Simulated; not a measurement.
# Slab bands of Au(111)-(√3×√3)R30°-In surface alloy, part 3 of 3

Aim: the slab bands of Au(111)-(√3×√3)R30°-In surface alloy, with their weight on the outer layers.

Plane-wave DFT, LDA, built-in PAW (the session's first sound run).

So far, work function, upper face (eV): step 2 (relaxing the slab, LDA) 4.96; step 3 (band structure, smearing width 0.05 eV, LDA) 4.95; step 4 (PBE spin-orbit, band structure, smearing width 0.05 eV) 4.61.

## (5) Close to the zone centre

Level of this step: plane-wave DFT, PBE, fully relativistic PAW with spin-orbit coupling.

A Rashba splitting shows at small k, so a short path out of the zone centre is sampled finely.

input.yaml

```yaml
crystal:
  lattice:
    - [4.9969590753, 0.0, 0.0]
    - [2.4984795376, 4.3274935009, 0.0]
    - [0.0, 0.0, 28.0223563932]
  atoms:
    - { symbol: Au, position: [1.7e-09, 0.3333333317, 0.3211721339] }
    - { symbol: Au, position: [0.3333333317, 0.6666666667, 0.3211721339] }
    - { symbol: Au, position: [0.6666666667, 1.7e-09, 0.3211721339] }
    - { symbol: Au, position: [0.0, 0.0, 0.4052331981] }
    - { symbol: Au, position: [0.3333333333, 0.3333333333, 0.4052331981] }
    - { symbol: Au, position: [0.6666666667, 0.6666666667, 0.4052331981] }
    - { symbol: Au, position: [-1.31178e-05, 0.6666666667, 0.4873836217] }
    - { symbol: Au, position: [0.3333464511, -1.31178e-05, 0.4873836217] }
    - { symbol: Au, position: [0.6666666667, 0.3333464511, 0.4873836217] }
    - { symbol: Au, position: [-0.0025210901, 0.3358544234, 0.5700237655] }
    - { symbol: Au, position: [0.3358544234, 0.6666666667, 0.5700237655] }
    - { symbol: Au, position: [0.6666666667, -0.0025210901, 0.5700237655] }
    - { symbol: Au, position: [0.0, 0.0, 0.653562365] }
    - { symbol: Au, position: [0.3333333333, 0.3333333333, 0.653562365] }
    - { symbol: In, position: [0.6666666667, 0.6666666667, 0.6613184286] }
hamiltonian:
  xc: pbe
  pseudopotentials: { kind: paw_fr }
magnetization:
  noncollinear: true
  spin_orbit: true
scf:
  occupations: { method: fermi_dirac, width: 0.05 }
  convergence: { dr2_threshold: 1.0e-08 }
efield:
  axis: 3
  dipole_correction: true
  ramp_position: 0.97
  ramp_width: 0.06
output:
  fatbands: true
  write_potential: true
  write_density: true
  volumetric_format: npy
kpoints:
  mp_grid: { grid: [12, 12, 1] }
  band_path: { path: [[0, 0, 0], [0.2066, 0, 0]], npoints: 30 }
```

Started as:

```console
> dft run input.yaml --threads 4 --pin off --max-ram 12288MiB --backend cpu --events-out ev --progress --plain --runs-dir out
```

Numbers of over 12 decimals in the logs are rounded to 6 here.

What it wrote:

```text
[...]
Crystal: 15 atoms, lattice volume = 605.964 Å³
Basis set: ecut = 420 eV, 11883 PW (Γ)
Bands: 336, of which v1, the nominal top of the filled ones, is band 279 counted from 1 (278 counted from 0)
Symmetry: 6 space group operations + 6 with time reversal
[...]
k-points: 19 of 144 (time reversal used)
Projection manifold: j_resolved (fully-relativistic pseudo-atomic orbitals)
[...]
SCF iter   1: F=—  HF=-190217.591972 eV  |F-HF|=—  |Δ(HF+E_count)|=         —  Δρ=4.50e-2  dr2=1.72e1  dr2_m=0.00e0 (ungated)  ethr=3.10e-3  |M|=0.00e0 ∫|m|=0.00e0 μB  |m|>n=0.0e0 m-floor=0.0e0 τ_xc=0.0e0  β_m=1.00  p=-0.000 e·Å  D=-2.27e-6 V/Å  ΔV_dip=0.00 eV  dr2_dipole=1.84e-1  V_vac-E_F(+/−)=4.10/4.10 eV  ⟨swp⟩=8.7  Hψ=32291  notcnv=0  defer=584
[...]
SCF iter  11: F=-190213.569633 eV  HF=-190213.569633 eV  |F-HF|=4.07e-10  |Δ(HF+E_count)|=   4.31e-9  Δρ=3.56e-7  dr2=6.06e-10  dr2_m=0.00e0 (ungated)  ethr=3.58e-12  |M|=0.00e0 ∫|m|=0.00e0 μB  |m|>n=0.0e0 m-floor=0.0e0 τ_xc=0.0e0  p=0.068 e·Å  D=2.02e-2 V/Å  ΔV_dip=-0.57 eV  dr2_dipole=8.72e-11  V_vac-E_F(+/−)=4.61/5.18 eV  ⟨swp⟩=17.3  Hψ=29169  notcnv=0
SCF 1 converged in 11 iterations: F = -190213.569633 eV  dr2 = 6.06e-10
[...]
SCF converged after 11 iterations
[...]
Magnetization: |M| = 0.0000 μB,  M = (+0.0000, +0.0000, +0.0000) μB
Absolute magnetization: 0.0000 μB (∫|m|)
  site 0: m = (+0.0000, +0.0000, +0.0000) μB, |m| = 0.0000 μB  (R = 1.19 Å)
  site 1: m = (+0.0000, +0.0000, +0.0000) μB, |m| = 0.0000 μB  (R = 1.19 Å)
  site 2: m = (+0.0000, +0.0000, +0.0000) μB, |m| = 0.0000 μB  (R = 1.19 Å)
  site 3: m = (+0.0000, +0.0000, +0.0000) μB, |m| = 0.0000 μB  (R = 1.17 Å)
  site 4: m = (+0.0000, +0.0000, +0.0000) μB, |m| = 0.0000 μB  (R = 1.17 Å)
  site 5: m = (+0.0000, +0.0000, +0.0000) μB, |m| = 0.0000 μB  (R = 1.17 Å)
  site 6: m = (+0.0000, +0.0000, +0.0000) μB, |m| = 0.0000 μB  (R = 1.17 Å)
  site 7: m = (+0.0000, +0.0000, +0.0000) μB, |m| = 0.0000 μB  (R = 1.17 Å)
  site 8: m = (+0.0000, +0.0000, +0.0000) μB, |m| = 0.0000 μB  (R = 1.17 Å)
  site 9: m = (+0.0000, +0.0000, +0.0000) μB, |m| = 0.0000 μB  (R = 1.18 Å)
  site 10: m = (+0.0000, +0.0000, +0.0000) μB, |m| = 0.0000 μB  (R = 1.18 Å)
  site 11: m = (+0.0000, +0.0000, +0.0000) μB, |m| = 0.0000 μB  (R = 1.18 Å)
  site 12: m = (+0.0000, +0.0000, +0.0000) μB, |m| = 0.0000 μB  (R = 1.19 Å)
  site 13: m = (+0.0000, +0.0000, +0.0000) μB, |m| = 0.0000 μB  (R = 1.19 Å)
  site 14: m = (+0.0000, +0.0000, +0.0000) μB, |m| = 0.0000 μB  (R = 1.19 Å)
Free energy (F): -190213.569633 eV
[...]
Internal energy: -190213.526832 eV  (E = F + TS)
E sigma→0 (E₀):  -190213.548232 eV
Entropy (-TS):   -0.042800 eV (-2.853 meV/atom)
Fermi energy:    5.835790 eV
Dipole field:    D = 0.020188 V/Å  (p = 0.067605 e·Å, saw-weighted, corrected)
Work function:   Φ+ = 4.6132 eV   Φ− = 5.1789 eV
[...]
--- Band table (eV; the first three rows and the last of 19) ---
  k-point 0: bands = [... 275 lower, 7.1141, 7.9988, 7.9988, 8.1511, 8.1511, 8.3769, 8.3769, 8.4226, ... 53 higher]
  k-point 1: bands = [... 275 lower, 6.9137, 7.3796, 7.4320, 7.7152, 7.7173, 7.8466, 7.9004, 8.2649, ... 53 higher]
  k-point 2: bands = [... 275 lower, 6.3082, 6.7196, 6.7677, 7.0200, 7.1076, 7.2123, 7.2771, 7.6872, ... 53 higher]
  k-point 18: bands = [... 275 lower, 4.1483, 4.2505, 4.2742, 4.2742, 4.2779, 5.4779, 5.4779, 5.6445, ... 53 higher]
```

Wall time 36 min (4 threads of Arm Neoverse V2, shared host); peak memory 11 GiB; 2.4 h of CPU time.

The electronic bands at the labelled points (eV, zero at the Fermi level):

```
  point  band 271  band 272  band 273  band 274  band 275  band 276  band 277  band 278
      Γ     -1.65     -1.65     -0.41     -0.41      1.28      1.28      2.16      2.16
halfway     -1.35     -1.26     -0.10      0.01      0.79      0.92      1.44      1.48
    end     -0.75     -0.67     -0.38     -0.17      0.40      0.46      0.67      0.78
```

The levels on this short path go into the next step.

## (6) Spin splitting

This step: plane-wave DFT, PBE, fully relativistic PAW with spin-orbit coupling; spin splitting near the zone centre.

Levels that meet at the zone centre are followed outwards; a split that grows in proportion to k gives the Rashba parameter as ΔE/2k.

Numbers from this step:

| Item | Value |
| --- | --- |
| largest split over 2k that stays linear in k | 0.6434 eV Å |

Groups of levels that meet at the zone centre and whose split, tested at two k, grows in proportion to k or stays under 1 meV; groups that fail this test are left out. Spin splitting, by row:

```
level at the first point (eV from the Fermi level)  states  split at k = 0.030 1/A (eV)  split over 2k (eV Å)
                                            -2.452       2                       0.0332                0.5534
                                            -2.124       2                       0.0022               0.03667
                                            -2.067       2                       0.0046               0.07667
                                            -1.672       2                       0.0091                0.1517
                                            -1.645       2                       0.0386                0.6434
                                           -0.4052       2                       0.0358                0.5967
                                             1.278       2                       0.0277                0.4617
                                             2.315       2                       0.0146                0.2434
```

## (7) Varying the input

This step: plane-wave DFT, LDA, built-in PAW.

An input spoilt on purpose, to show how the run answers: it repeats the earlier run with efield.amplitude to 3.0, and scf.max_iter set to 80; its output block differs too.

Changes to input.yaml since step 5:

```diff
@@ -21,11 +21,13 @@
     - { symbol: In, position: [0.6666666667, 0.6666666667, 0.6613184286] }
+kpoints:
+  mp_grid: { grid: [12, 12, 1] }
+  band_path:
+    path: [[0, 0, 0], [0.5, 0, 0], [0.66666667, 0.33333333, 0], [0, 0, 0]]
+    npoints: 24
 hamiltonian:
-  xc: pbe
-  pseudopotentials: { kind: paw_fr }
-magnetization:
-  noncollinear: true
-  spin_orbit: true
+  xc: lda
 scf:
   occupations: { method: fermi_dirac, width: 0.05 }
-  convergence: { dr2_threshold: 1.0e-08 }
+  convergence: { dr2_threshold: 1.0e-09 }
+  max_iter: 80
 efield:
@@ -35,4 +37,6 @@
   ramp_width: 0.06
+  amplitude: 3.0
 output:
   fatbands: true
+  dos: { projected: true, e_range: [-8, 5] }
   write_potential: true
@@ -40,4 +44 @@
   volumetric_format: npy
-kpoints:
-  mp_grid: { grid: [12, 12, 1] }
-  band_path: { path: [[0, 0, 0], [0.2066, 0, 0]], npoints: 30 }
```

What it wrote:

```text
[...]
Crystal: 15 atoms, lattice volume = 605.964 Å³
Basis set: ecut = 420 eV, 11883 PW (Γ)
Bands: 168, of which v1, the nominal top of the filled ones, is band 140 counted from 1 (139 counted from 0)
Symmetry: 6 space group operations
[...]
k-points: 19 of 144 (time reversal used)
[...]
SCF iter   1: F=—  HF=-185576.659992 eV  |F-HF|=—  |Δ(HF+E_count)|=         —  Δρ=4.79e-2  dr2=3.68e1  ethr=3.10e-3  p=4.972 e·Å  D=1.48e0 V/Å  ΔV_dip=-41.61 eV  dr2_dipole=1.24e1  V_vac-E_F(+/−)=25.00/2.39 eV  ⟨swp⟩=12.1  Hψ=19403  notcnv=0  defer=227
[...]
SCF iter  13: F=-185571.292112 eV  HF=-185571.292112 eV  |F-HF|=1.46e-10  |Δ(HF+E_count)|=   1.25e-9  Δρ=1.14e-7  dr2=1.43e-10  ethr=1.00e-12  p=4.584 e·Å  D=1.37e0 V/Å  ΔV_dip=-38.36 eV  dr2_dipole=1.08e-11  V_vac-E_F(+/−)=25.40/0.26 eV  ⟨swp⟩=21.2  Hψ=17905  notcnv=0
WARN: efield: at this solve's end the planar-averaged density reaches 1.33e-3 e/Å³ inside the ramp window [0.9343, 0.1945] (bound 1e-5 e/Å³); the window's nearer edge stands 3.55 Å from this solve's nearest atom along the axis. Its free energy, forces, stress, dipole, levels and responses can be off, and this figure does not tell by how much. The cell may have no vacuum along `efield.axis`. A short vacuum, a low `basis.ecutwfc` or `basis.ecutrho_ratio` and negative occupations (`scf.occupations.method`) can put density there. See the manual's quickstart, § The vacuum guard
SCF 1 converged in 13 iterations: F = -185571.292112 eV  dr2 = 1.43e-10
[...]
SCF converged after 13 iterations
Free energy (F): -185571.292112 eV
[...]
Internal energy: -185571.252009 eV  (E = F + TS)
E sigma→0 (E₀):  -185571.272061 eV
Entropy (-TS):   -0.040103 eV (-2.674 meV/atom)
Fermi energy:    4.523543 eV
Dipole field:    D = 1.368727 V/Å  (p = 4.583552 e·Å, saw-weighted, corrected)
Work function:   not extracted (applied field tilts the vacuum); planar V_es + V_field profile in the machine report
[...]
Vacuum region:   at the solve's end the planar-averaged density reaches 1.33e-3 e/Å³ inside the ramp window [0.9343, 0.1945] (bound 1e-5 e/Å³)
[...]
--- Band table (eV; the first three rows and the last of 19) ---
  k-point 0: bands = [... 136 lower, 3.8850, 5.8785, 6.3869, 6.8313, 6.8313, 7.0874, 7.1219, 7.1219, ... 24 higher]
  k-point 1: bands = [... 136 lower, 4.1540, 5.6216, 6.1722, 6.4491, 6.4838, 6.5704, 6.9807, 7.1280, ... 24 higher]
  k-point 2: bands = [... 136 lower, 4.6764, 4.8258, 5.4428, 5.8413, 6.0280, 6.4005, 6.5182, 6.6378, ... 24 higher]
  k-point 18: bands = [... 136 lower, 2.6121, 2.6677, 2.7801, 2.7801, 4.1170, 4.3933, 4.3933, 6.0807, ... 24 higher]
```

Run time: 8.4 min. Hardware: 4 threads; peak memory 5.4 GiB.

```
                     quantity  this run  earlier run  difference
dipole along the normal (e·Å)     4.584      0.07322         4.5
```

The applied field differs between the two, so the dipoles differ in any case.

In so strong a field the program warns of density in the ramp of the sawtooth; these numbers are not the system's.

## (8) Summary of results

* work function, upper face: 4.95 eV
* work function, lower face: 5.57 eV
* largest split over 2k that stays linear in k: 0.643 eV Å

What this shows: No level at the symmetry points, from 3 eV under the Fermi level to 2.0 eV over it, passes the bound for weight on the outer layers. The strongest linear splitting near the zone centre, 0.64 eV·Å, belongs to the levels at -1.65 eV. The in-plane lattice is held at a typed value, so part of the relaxation answers the strain against the functional's own lattice constant. Image-potential states are missing at this level, since the potential falls off too fast in the vacuum.

[Logs are printed without paths, hosts, clocks, repeated set-up lines and the standing remarks that a program may print on its own settings, such as how far it seeks lower states.]

[Hosts, paths, dates, database ids (printed as entryN), source tags and the programs' standing remarks are cut or masked in the printed files.]

[Maps of the electrostatic potential energy from the program leave out the sawtooth potential of an applied field or a dipole correction, so their vacuum need not be flat; planar profiles and work functions include it.]
